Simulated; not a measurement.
Entries from a set of simulations; values are calculated unless marked as measured.

Is VNiAu in the AlB2 type a stable metal?. It takes space group P-6m2 (No. 187, hexagonal). The conventional cell has a = 4.319 Å, b = 4.319 Å, c = 2.613 Å, α = 90.00°, β = 90.00°, γ = 120.00°. V has 2 V at 2.61 Å and 6 Au at 2.81 Å and 6 Ni at 2.81 Å nearest. Nearest to Au lie 3 Ni at 2.49 Å and 2 Au at 2.61 Å and 6 V at 2.81 Å. Nearest to Ni lie 3 Au at 2.49 Å and 2 Ni at 2.61 Å and 6 V at 2.81 Å. Farther neighbours are not listed. The calculation used DFT PBE, scalar-relativistic, plane waves, PAW; PAW set soft_1, with cutoff 420 eV, 6×6×9 k-mesh, Methfessel-Paxton occupations, smearing width 0.2 eV, 3×3×3 q-mesh, PAW set soft 1 in one of its runs. The phonon run of the rows without a label of their own is PBE, q 3×3×3, k 6×6×9 and the softest mode on the q mesh is 17.1 cm⁻¹ at q = (0.333, 0.333, -0.333). The highest frequency, solved or plainly interpolated is 262 cm⁻¹. It took 8 runs, 18 min in all on 4 threads of Intel Xeon Platinum 8488C (Sapphire Rapids), shared host (the runs of this entry). The two phonon runs disagree on stability; they sample different wavevectors on different k meshes. Spin–orbit coupling, left out here, matters for Au. The structure was built from a prototype and need not be the compound's stable phase. This run has no spin polarisation, although Ni and V can carry a moment. The program's warnings: phonon interpolation lacks quadrupole term and vibrations at or below zero. No spin–orbit coupling, which matters for Au. The structure is a hand-built model. The structure was built by hand as an ordered model, and its stability against other phases was not tested.

```xyz
3
Lattice="4.3189 0.0000 0.0000 -2.1594 3.7403 0.0000 0.0000 0.0000 2.6127" Properties=species:S:1:pos:R:3 pbc="T T T"
V     0.0000    0.0000    0.0000
Au    0.0000    2.4935    1.3064
Ni    2.1594    1.2468    1.3064
```

[Logs are printed without paths, hosts, clocks, repeated set-up lines and the standing remarks that a program may print on its own settings, such as how far it seeks lower states.]

[Hosts, paths, dates, database ids (printed as entryN), source tags and the programs' standing remarks are cut or masked in the printed files.]
